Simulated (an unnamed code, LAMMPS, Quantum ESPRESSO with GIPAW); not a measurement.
# From 29Si NMR to local structure in Si3La2Al4CaO16

The model is a lanthanum aluminosilicate glass of 26 atoms, Si3La2Al4CaO16, relaxed by DFT. Its 29Si parameters were calculated by GIPAW (PBE, shifts against TMS).

Simulated spectrum: 29Si MAS at 20 kHz, 20 T (169.3 MHz), lines broadened by 2 ppm; rigid lattice, with dipolar and J couplings left out.

δ (ppm), intensity and a bar:
```
    -71.5       0.00 
    -72.3       0.00 
    -73.2       0.00 
    -74.0       0.01 
    -74.9       0.01 
    -75.7       0.01 
    -76.6       0.02 
    -77.5       0.03 #
    -78.3       0.12 ####
    -79.2       0.49 ###############
    -80.0       0.97 #############################
    -80.2       1.00 ##############################
    -80.9       0.75 ######################
    -81.7       0.25 #######
    -82.6       0.06 ##
    -83.4       0.02 #
    -84.3       0.01 
    -85.1       0.01 
    -86.0       0.01 
    -86.8       0.01 
    -87.7       0.01 
    -88.5       0.01 
    -89.4       0.01 
    -90.2       0.02 #
    -91.1       0.10 ###
    -91.9       0.34 ##########
    -92.7       0.52 ###############
    -92.8       0.52 ###############
    -93.6       0.29 #########
    -94.5       0.07 ##
    -95.3       0.02 
    -96.2       0.01 
    -97.0       0.01 
    -97.9       0.00 
    -98.7       0.00 
    -99.6       0.00 
   -100.4       0.00 
   -101.2       0.00
```

Well-separated maxima, weaker and overlapping ones left out (ppm: height): -80.2: 1.00, -92.7: 0.52.

| line | δ_iso (ppm) | span on the shift scale (ppm) |
| --- | --- | --- |
| 1 | -80.0 | 33.7 |
| 2 | -80.4 | 57.5 |
| 3 | -92.7 | 32.6 |

Q: Sort the Si atoms by their surroundings.

In the model: Q4: line 1; Q3: line 2; Q2: line 3. Some classes lie closer than the error of the calculation, or overlap, so these parameters alone don't settle every line.

| atom | surroundings | further | mean bond (Å) | bridge angle (°) | δ_iso (ppm) |
| --- | --- | --- | --- | --- | --- |
| Si1 | Q4 | next 3 Al, 1 Si | 1.646 | 123 | -80.0 |
| Si2 | Q3 | next 2 Al, 1 Si | 1.642 | 124 | -80.4 |
| Si3 | Q2 | next 2 Al | 1.641 | 144 | -92.7 |

The mean 29Si shift doesn't fall clearly at every step from Q2 to Q4 here (+12.3 and +0.4 ppm per bridge), as the usual order would have it; the classes hold few atoms. The shares of structural units belong to this one small cell, cooled at 100 K/ps, and are not those of a real glass. The swapped cations sit on sites inherited from the quenched model, so the network has not adjusted to them beyond a local relaxation. Spin-orbit coupling is missing, which matters for the heavy atoms and their light neighbours. The k mesh (2×2×2, shifted) is coarse and was not converged for this cell. The reference line of 29Si has a scatter of 1.4 ppm.

Measured cost of this study's runs, whether or not they are used above (PBE, CaLa2Al4Si3O16, 26 atoms, k-mesh 2×2×2, cutoff 75 Ry), all on 4 MPI ranks of Arm Neoverse V2, shared host:

| program | run | wall time |
| --- | --- | --- |
| Quantum ESPRESSO's pw.x | SCF | 10 min |
| Quantum ESPRESSO's gipaw.x | NMR shieldings | 66 min |

Each time is that of one step. Some steps read the files of earlier runs, which need not all be listed here.

[Logs are printed without paths, hosts, clocks, repeated set-up lines and the standing remarks that a program may print on its own settings, such as how far it seeks lower states.]

[Hosts, paths, dates, database ids (printed as entryN), source tags and the programs' standing remarks are cut or masked in the printed files.]

[Where a shifted k mesh is named, it is that of the shielding runs; field gradients and relaxations by the unnamed code can have run on the unshifted mesh.]

[This study's Quantum ESPRESSO runs used a patched development version (8.0dev).]
